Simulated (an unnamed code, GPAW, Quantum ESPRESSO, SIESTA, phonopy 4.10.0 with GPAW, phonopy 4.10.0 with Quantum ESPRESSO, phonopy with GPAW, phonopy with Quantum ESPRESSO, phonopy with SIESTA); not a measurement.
## CdAgCl3 (Pm-3m): modes at Γ in several programs

Aim: the zone-centre modes of CdAgCl3 (Pm-3m) from the forces on displaced atoms, in more than one program.

Calculated with Quantum ESPRESSO 7.5; DFT PBE, plane waves, GBRV ultrasoft pseudopotentials (first level).

This is a report of a sequence of runs, with most program output left out.

The structure was built from a prototype and need not be the compound's stable phase.

### 1. The structure

It takes space group Pm-3m (No. 221, cubic). The conventional cell has a = 5.354 Å, b = 5.354 Å, c = 5.354 Å, α = 90.00°, β = 90.00°, γ = 90.00°. Nearest to Ag lie 12 Cl at 3.79 Å. Nearest to Cd lie 6 Cl at 2.68 Å. Nearest to Cl lie 2 Cd at 2.68 Å. Farther neighbours and most contacts between anions are not listed.

### 2. A first look

A cheap run with smearing and empty bands tells whether the crystal has a gap, which sets the smearing width and the k meshes later on.

This step: DFT PBE, scalar-relativistic, plane waves, PAW; PAW set soft_1 (unnamed code).

Input file input.yaml:

```yaml
crystal:
  lattice:
    - [5.3544, 0.0, 0.0]
    - [0.0, 5.3544, 0.0]
    - [0.0, 0.0, 5.3544]
  atoms:
    - { symbol: Ag, position: [0.0, 0.0, 0.0] }
    - { symbol: Cd, position: [0.5, 0.5, 0.5] }
    - { symbol: Cl, position: [0.5, 0.5, 0.0] }
    - { symbol: Cl, position: [0.5, 0.0, 0.5] }
    - { symbol: Cl, position: [0.0, 0.5, 0.5] }
kpoints:
  mp_grid: { grid: [4, 4, 4] }
hamiltonian:
  xc: pbe
  pseudopotentials: { kind: paw, paw: { folder: soft_1 } }
scf:
  occupations: { method: gaussian, width: 0.1 }
output:
  forces: true
  stress: true
  eigenvalues: true
```

Launch:

```
dft run input.yaml --threads 4 --pin off --max-ram 9216MiB --backend cpu --events-out ev --progress --plain --runs-dir out
```

Run time: 1.2 s. Hardware: 4 threads of Arm Neoverse V1, shared host; peak memory 0.44 GiB.

Numbers from this step:

- pressure: -2.667 GPa
- gap on the k-mesh: 1.440 eV
- volume per atom: 30.70 Å³

A gap of 1.4 eV opens on this mesh, so the crystal is taken as an insulator; the start stands at -2.7 GPa.

### 3. The level's own cell, Quantum ESPRESSO PBE

A level has its own equilibrium cell, which is sought here; levels that aren't relaxed below take the first one's cell. Plane waves with GBRV ultrasoft potentials: the basis doesn't move with the atoms and converges with the cutoff.

This step: DFT PBE, plane waves, GBRV ultrasoft pseudopotentials (Quantum ESPRESSO 7.5).

Input file relax.py:

```python
import os
import numpy as np
from ase.io import read, write
from ase.calculators.espresso import Espresso, EspressoProfile
from ase.constraints import FixSymmetry
from ase.optimize import BFGS
from ase.filters import FrechetCellFilter

def calculator(label):
    return Espresso(profile=EspressoProfile(command='mpirun -n 4 pw.x -nk 4', pseudo_dir=os.path.abspath('pseudo')), directory=label,
                    pseudopotentials={'Ag': 'Ag.upf', 'Cd': 'Cd.upf', 'Cl': 'Cl.upf'}, kpts=(4, 4, 4),
                    input_data=dict(ecutwfc=54.0, ecutrho=324.0, occupations='smearing', smearing='gaussian', degauss=0.002, conv_thr=1e-10,
                                    mixing_beta=0.7, electron_maxstep=200, tprnfor=True, tstress=True, disk_io='none'))

atoms = read('POSCAR')
atoms.set_constraint(FixSymmetry(atoms, symprec=1e-3))
atoms.calc = calculator('relax')
opt = BFGS(FrechetCellFilter(atoms), trajectory='relax.traj')
if not opt.run(fmax=0.002, steps=80):
    raise RuntimeError('relaxation not converged')
print('cell', atoms.cell.cellpar().round(4), 'volume per atom', round(atoms.get_volume() / len(atoms), 4))
```

Input file POSCAR:

```
Ag Cd Cl
 1.0000000000000000
     5.3544000000000000    0.0000000000000000    0.0000000000000000
     0.0000000000000000    5.3544000000000000    0.0000000000000000
     0.0000000000000000    0.0000000000000000    5.3544000000000000
 Ag  Cd  Cl 
   1   1   3
Direct
  0.0000000000000000  0.0000000000000000  0.0000000000000000
  0.5000000000000000  0.5000000000000000  0.5000000000000000
  0.5000000000000000  0.5000000000000000  0.0000000000000000
  0.5000000000000000  0.0000000000000000  0.5000000000000000
  0.0000000000000000  0.5000000000000000  0.5000000000000000
```

Launch:

```
python relax.py
```

Relaxation path:

```tsv
step	energy less that of the first step (eV)	volume (Å³)
1	0.0000	153.51
2	-0.0117	152.80
3	-0.1183	135.52
4	-0.1279	138.35
5	-0.1273	137.97
```

```tsv
conventional cell, symmetrised	before	after	change
a (Å)	5.354	5.167	-3.5 %
b (Å)	5.354	5.167	-3.5 %
c (Å)	5.354	5.167	-3.5 %
volume (Å³/atom)	30.70	27.59	-10.1 %
```

Final coordinates:

```xyz
5
Lattice="5.1673 0.0000 0.0000 0.0000 5.1673 0.0000 0.0000 0.0000 5.1673" Properties=species:S:1:pos:R:3 pbc="T T T"
Ag    0.0000    0.0000    0.0000
Cd    2.5836    2.5836    2.5836
Cl    2.5836    2.5836    0.0000
Cl    2.5836    0.0000    2.5836
Cl    0.0000    2.5836    2.5836
```

Numbers from this step:

* volume per atom: 27.59 Å³

The cutoff is raised for this step, since the stress converges more slowly than the forces and a low one would shrink the cell.

### 4. Forces on displaced atoms, Quantum ESPRESSO PBE (own cell)

At the zone centre all cells move alike, so single atoms of the unit cell are moved, by 0.02 Å along the few directions that symmetry leaves unlike.

Input file forces.py:

```python
import os
import numpy as np
from ase.io import read, write
from ase.calculators.espresso import Espresso, EspressoProfile
from glob import glob

def calculator(label):
    return Espresso(profile=EspressoProfile(command='mpirun -n 4 pw.x -nk 4', pseudo_dir=os.path.abspath('pseudo')), directory=label,
                    pseudopotentials={'Ag': 'Ag.upf', 'Cd': 'Cd.upf', 'Cl': 'Cl.upf'}, kpts=(4, 4, 4),
                    input_data=dict(ecutwfc=40.0, ecutrho=240.0, occupations='smearing', smearing='gaussian', degauss=0.002, conv_thr=1e-10,
                                    mixing_beta=0.7, electron_maxstep=200, tprnfor=True, tstress=False, disk_io='none'))

forces = []
for name in sorted(glob('POSCAR-*')):
    atoms = read(name, format='vasp')
    atoms.calc = calculator(name.replace('POSCAR', 'disp'))
    forces.append(atoms.get_forces())
    print(name, 'energy', round(atoms.get_potential_energy(), 6), 'eV  largest force', round(float(abs(forces[-1]).max()), 5), 'eV/A', flush=True)
np.save('forces.npy', np.array(forces))
```

Input file POSCAR:

```
Ag Cd Cl
 1.0000000000000000
     5.1672944999999988    0.0000000000000000    0.0000000000000000
     0.0000000000000000    5.1672944999999988    0.0000000000000000
     0.0000000000000000    0.0000000000000000    5.1672944999999988
 Ag  Cd  Cl 
   1   1   3
Direct
  0.0000000000000000  0.0000000000000000  0.0000000000000000
  0.5000000000000000  0.5000000000000000  0.5000000000000000
  0.5000000000000000  0.5000000000000000  0.0000000000000000
  0.5000000000000000  0.0000000000000000  0.5000000000000000
  0.0000000000000000  0.5000000000000000  0.5000000000000000
```

Input file displace.py:

```python
import phonopy
from phonopy.interface.calculator import read_crystal_structure, write_supercells_with_displacements

cell, info = read_crystal_structure('POSCAR', interface_mode='vasp')
ph = phonopy.Phonopy(cell, supercell_matrix=[1, 1, 1], primitive_matrix='P')
ph.generate_displacements(distance=0.02)
write_supercells_with_displacements('vasp', ph.supercell, ph.supercells_with_displacements)
ph.save('phonopy_disp.yaml')
print(len(ph.supercells_with_displacements), 'displaced supercells of', len(ph.supercell), 'atoms')
```

Launch:

```
python displace.py
python forces.py
```

The largest force components lie between 0.023 and 0.11 eV/Å. The forces are taken at 40 Ry, well under the cutoff of the relaxation, so they carry a larger basis error.

### 5. Force constants by phonopy, Quantum ESPRESSO PBE (own cell)

Forces over shifts give the constants, symmetry fills in the rest, and the drift of the forces is removed so that the acoustic modes vanish at Γ.

Input file phonons.py:

```python
import numpy as np
import phonopy

ph = phonopy.load('phonopy_disp.yaml', produce_fc=False, is_nac=False)
f = np.load('forces.npy')
ph.forces = f - f.mean(axis=1, keepdims=True)
ph.produce_force_constants()
ph.symmetrize_force_constants()
ph.run_qpoints([[0, 0, 0]])
print('THz', np.round(ph.qpoints.frequencies[0], 3))
ph.set_irreps([0, 0, 0], degeneracy_tolerance=0.05)
ph.show_irreps()
```

Launch:

```
python phonons.py
```

Worked out from the results:

```yaml
highest_optical_zone_centre_mode_no_lo_to_term: 266.3 cm⁻¹
lowest_optical_zone_centre_mode: -85.04 cm⁻¹
```

No LO-TO term; unit eigenvectors of the mass-weighted matrix. Modes at Γ, with each element's share of the kinetic energy (negative means imaginary):

```tsv
mode	frequency (cm⁻¹)	symmetry	Ag %	Cd %	Cl %
1	-85.0	T1u	48	0	52
2	-85.0	T1u	48	0	52
3	-85.0	T1u	48	0	52
4	-76.0	T2u	0	0	100
5	-76.0	T2u	0	0	100
6	-76.0	T2u	0	0	100
7	0.0	T1u	33	34	33
8	0.0	T1u	33	34	33
9	0.0	T1u	33	34	33
10	53.5	T1u	19	53	28
11	53.5	T1u	19	53	28
12	53.5	T1u	19	53	28
13	266.3	T1u	0	13	87
14	266.3	T1u	0	13	87
15	266.3	T1u	0	13	87
```

Displacements in mode 1 (-85.0 cm⁻¹), the largest set to 1:
```
Ag1  0.00  0.79  0.62
Cd2  0.00 -0.04 -0.03
Cl3  0.00 -1.00 -0.23
Cl4  0.00 -0.29 -0.79
Cl5  0.00 -1.00 -0.79
```

Displacements in mode 11 (53.5 cm⁻¹), the largest set to 1:
```
Ag1  0.00 -0.62 -0.45
Cd2  0.00  1.00  0.73
Cl3  0.00 -0.86  0.31
Cl4  0.00  0.43 -0.63
Cl5  0.00 -0.86 -0.63
```

The lowest optical mode at Γ is imaginary, 85i cm⁻¹.

### 6. Relaxing the cell, GPAW PBE

A level has its own equilibrium cell, which is sought here; levels that aren't relaxed below take the first one's cell. Plane waves don't move with the atoms and converge with the cutoff; the PAW setups add fixed atomic parts.

This step: DFT PBE, scalar-relativistic, plane waves, GPAW PAW setups (GPAW 26.7.0).

Input file relax.py:

```python
import os
import numpy as np
from ase.io import read, write
from gpaw import GPAW, PW, FermiDirac
from ase.constraints import FixSymmetry
from ase.optimize import BFGS
from ase.filters import FrechetCellFilter

def calculator(label):
    return GPAW(mode=PW(650), xc='PBE', kpts={'size': (6, 6, 6), 'gamma': True}, occupations=FermiDirac(0.01),
                convergence={'forces': 1e-4, 'density': 1e-7}, maxiter=200, txt=label + '.txt')

atoms = read('POSCAR')
atoms.set_constraint(FixSymmetry(atoms, symprec=1e-3))
atoms.calc = calculator('relax')
opt = BFGS(FrechetCellFilter(atoms), trajectory='relax.traj')
if not opt.run(fmax=0.002, steps=80):
    raise RuntimeError('relaxation not converged')
print('cell', atoms.cell.cellpar().round(4), 'volume per atom', round(atoms.get_volume() / len(atoms), 4))
```

POSCAR is that of step 4.

Launch:

```
mpirun -n 4 gpaw python relax.py
```

Little changed from the start: no atom moved by 0.005 Å and no cell edge by 0.1 %.

Its volume is that of the first level within 0.05 %. The cutoff is raised for this step, since the stress converges more slowly than the forces and a low one would shrink the cell.

### 7. Displaced cells, GPAW PBE (own cell)

Input file forces.py:

```python
import os
import numpy as np
from ase.io import read, write
from gpaw import GPAW, PW, FermiDirac
from glob import glob
from ase.parallel import parprint, world

def calculator(label):
    return GPAW(mode=PW(600), xc='PBE', kpts={'size': (6, 6, 6), 'gamma': True}, occupations=FermiDirac(0.01),
                convergence={'forces': 1e-4, 'density': 1e-7}, maxiter=200, txt=label + '.txt')

forces = []
for name in sorted(glob('POSCAR-*')):
    atoms = read(name, format='vasp')
    atoms.calc = calculator(name.replace('POSCAR', 'disp'))
    forces.append(atoms.get_forces())
    parprint(name, 'energy', round(atoms.get_potential_energy(), 6), 'eV  largest force', round(float(abs(forces[-1]).max()), 5), 'eV/A', flush=True)
if world.rank == 0:
    np.save('forces.npy', np.array(forces))
```

Input file POSCAR:

```
Ag Cd Cl
 1.0000000000000000
     5.1673246000000006    0.0000000000000000    0.0000000000000000
     0.0000000000000000    5.1673246000000006    0.0000000000000000
     0.0000000000000000    0.0000000000000000    5.1673246000000006
 Ag  Cd  Cl 
   1   1   3
Direct
  0.0000000000000000  0.0000000000000000  0.0000000000000000
  0.5000000000000000  0.5000000000000000  0.5000000000000000
  0.5000000000000000  0.5000000000000000  0.0000000000000000
  0.5000000000000000  0.0000000000000000  0.5000000000000000
  0.0000000000000000  0.5000000000000000  0.5000000000000000
```

displace.py is that of step 4.

Launch:

```
python displace.py
mpirun -n 4 gpaw python forces.py
```

Numbers from this step:

```yaml
net_force_left_over_by_displaced_cell: 6.00e-5, 5.00e-5, 1.00e-5 eV/Å
```

The largest force components lie between 0.023 and 0.11 eV/Å.

### 8. Force constants by phonopy, GPAW PBE (own cell)

phonons.py is that of step 5.

Launch:

```
python phonons.py
```

Worked out from the results:

* highest optical zone-centre mode (no LO-TO term): 261.3 cm⁻¹
* lowest optical zone-centre mode: -84.79 cm⁻¹

No LO-TO term; unit eigenvectors of the mass-weighted matrix. The modes at Γ (shares of kinetic energy by element, %) (negative means imaginary):

```tsv
mode	frequency (cm⁻¹)	symmetry	Ag %	Cd %	Cl %
1	-84.8	T1u	48	0	51
2	-84.8	T1u	48	0	51
3	-84.8	T1u	48	0	51
4	-74.1	T2u	0	0	100
5	-74.1	T2u	0	0	100
6	-74.1	T2u	0	0	100
7	0.0	T1u	33	34	33
8	0.0	T1u	33	34	33
9	0.0	T1u	33	34	33
10	54.4	T1u	18	53	28
11	54.4	T1u	18	53	28
12	54.4	T1u	18	53	28
13	261.3	T1u	0	12	88
14	261.3	T1u	0	12	88
15	261.3	T1u	0	12	88
```

The highest optical mode goes from 266 cm⁻¹ in the first level to 261 cm⁻¹ in its own cell, of the same volume.

### 9. The two compared: Quantum ESPRESSO PBE GBRV ultrasoft 40 (own cell) and GPAW PBE 600 (own cell)

Both runs label their modes, so like is set beside like.

Numbers from this step:

```yaml
root_mean_square_difference: 2.7 cm⁻¹
largest_difference: 4.96 cm⁻¹
```

Optical modes, paired by symmetry label. Frequencies side by side, by row:

```tsv
q (reciprocal lattice)	mode	Quantum ESPRESSO PBE GBRV ultrasoft 40 (own cell) (cm⁻¹)	GPAW PBE 600 (own cell) (cm⁻¹)
0 0 0	1	-85.04	-84.79
0 0 0	2	-85.04	-84.79
0 0 0	3	-85.04	-84.79
0 0 0	4	-76.05	-74.12
0 0 0	5	-76.05	-74.12
0 0 0	6	-76.05	-74.12
0 0 0	10	53.5	54.36
0 0 0	11	53.5	54.36
0 0 0	12	53.5	54.36
0 0 0	13	266.3	261.3
0 0 0	14	266.3	261.3
0 0 0	15	266.3	261.3
```

The largest difference on the solved modes is 5.0 cm⁻¹, 1.9 % of the first level's highest frequency, on a mode that goes from 266 to 261 cm⁻¹.

### 10. Forces on displaced atoms, GPAW PBE szp(dzp)

Atomic orbitals (szp(dzp)) on a grid make a smaller and less complete basis than plane waves.

This step: DFT PBE, scalar-relativistic, numerical atomic orbitals (szp(dzp)), GPAW PAW setups (GPAW 26.7.0).

Edit forces.py of step 7 so:

```diff
@@ -3,3 +3,3 @@
 from ase.io import read, write
-from gpaw import GPAW, PW, FermiDirac
+from gpaw import GPAW, FermiDirac
 from glob import glob
@@ -8,4 +8,4 @@
 def calculator(label):
-    return GPAW(mode=PW(600), xc='PBE', kpts={'size': (6, 6, 6), 'gamma': True}, occupations=FermiDirac(0.01),
-                convergence={'forces': 1e-4, 'density': 1e-7}, maxiter=200, txt=label + '.txt')
+    return GPAW(mode='lcao', basis='szp(dzp)', h=0.14, xc='PBE', kpts={'size': (6, 6, 6), 'gamma': True},
+                occupations=FermiDirac(0.01), convergence={'density': 1e-7}, maxiter=200, txt=label + '.txt')
```

Input file POSCAR:

```
Ag Cd Cl
 1.0000000000000000
     5.1672944999999988    0.0000000000000000    0.0000000000000000
     0.0000000000000000    5.1672944999999988    0.0000000000000000
     0.0000000000000000    0.0000000000000000    5.1672944999999988
 Ag  Cd  Cl 
   1   1   3
Direct
  0.0000000000000000  0.0000000000000000  0.0000000000000000
  0.5000000000000000  0.5000000000000000  0.5000000000000000
  0.5000000000000000  0.5000000000000000  0.0000000000000000
  0.5000000000000000  0.0000000000000000  0.5000000000000000
  0.0000000000000000  0.5000000000000000  0.5000000000000000
```

displace.py is that of step 7.

Launch:

```
python displace.py
mpirun -n 4 gpaw python forces.py
```

Worked out from the results:

| Item | Value |
| --- | --- |
| net force left over, by displaced cell | 0.00356, 0.00254, 0.01133 eV/Å |

The largest force components lie between 0.032 and 0.12 eV/Å.

### 11. Force constants by phonopy, GPAW PBE szp(dzp)

phonons.py is that of step 8.

Launch:

```
python phonons.py
```

Numbers from this step:

```
highest optical zone-centre mode (no LO-TO term) : 270.0 cm⁻¹
lowest optical zone-centre mode                  : -120.4 cm⁻¹
```

No LO-TO term; unit eigenvectors of the mass-weighted matrix. The modes at Γ (shares of kinetic energy by element, %) (negative means imaginary):

```tsv
mode	frequency (cm⁻¹)	symmetry	Ag %	Cd %	Cl %
1	-120.4	T2u	0	0	100
2	-120.4	T2u	0	0	100
3	-120.4	T2u	0	0	100
4	-109.5	T1u	38	0	61
5	-109.5	T1u	38	0	61
6	-109.5	T1u	38	0	61
7	0.0	T1u	33	34	33
8	0.0	T1u	33	34	33
9	0.0	T1u	33	34	33
10	38.5	T1u	29	51	20
11	38.5	T1u	29	51	20
12	38.5	T1u	29	51	20
13	270.0	T1u	0	14	86
14	270.0	T1u	0	14	86
15	270.0	T1u	0	14	86
```

Displacements in mode 3 (-120.4 cm⁻¹), the largest set to 1:
```
Ag1  0.00  0.00  0.00
Cd2  0.00  0.00  0.00
Cl3 -0.05  1.00  0.00
Cl4  0.05  0.00 -0.81
Cl5  0.00 -1.00  0.81
```

Displacements in mode 6 (-109.5 cm⁻¹), the largest set to 1:
```
Ag1 -0.06  0.46  0.64
Cd2 -0.01  0.05  0.07
Cl3  0.10 -0.72 -0.18
Cl4  0.10 -0.13 -1.00
Cl5  0.02 -0.72 -1.00
```

The highest optical mode goes from 266 cm⁻¹ in the first level to 270 cm⁻¹ in the same cell.

### 12. The two compared: Quantum ESPRESSO PBE GBRV ultrasoft 40 (own cell) and GPAW PBE szp(dzp)

Numbers from this step:

```
root-mean-square difference : 26.48 cm⁻¹
largest difference          : 44.36 cm⁻¹
```

Optical modes, paired by symmetry label. Frequencies side by side, by row:

```tsv
q (reciprocal lattice)	mode	Quantum ESPRESSO PBE GBRV ultrasoft 40 (own cell) (cm⁻¹)	GPAW PBE szp(dzp) (cm⁻¹)
0 0 0	1	-85.04	-109.5
0 0 0	2	-85.04	-109.5
0 0 0	3	-85.04	-109.5
0 0 0	4	-76.05	-120.4
0 0 0	5	-76.05	-120.4
0 0 0	6	-76.05	-120.4
0 0 0	10	53.5	38.47
0 0 0	11	53.5	38.47
0 0 0	12	53.5	38.47
0 0 0	13	266.3	270
0 0 0	14	266.3	270
0 0 0	15	266.3	270
```

The largest difference on the solved modes is 44.4 cm⁻¹, 17 % of the first level's highest frequency, on a mode that goes from 76i to 120i cm⁻¹.

(Part 1 of 2 ends here.)

[Host names and launcher messages were left out of these logs when they were recorded.]

[Logs are printed without paths, hosts, clocks, repeated set-up lines and the standing remarks that a program may print on its own settings, such as how far it seeks lower states.]

[Hosts, paths, dates, database ids (printed as entryN), source tags and the programs' standing remarks are cut or masked in the printed files.]
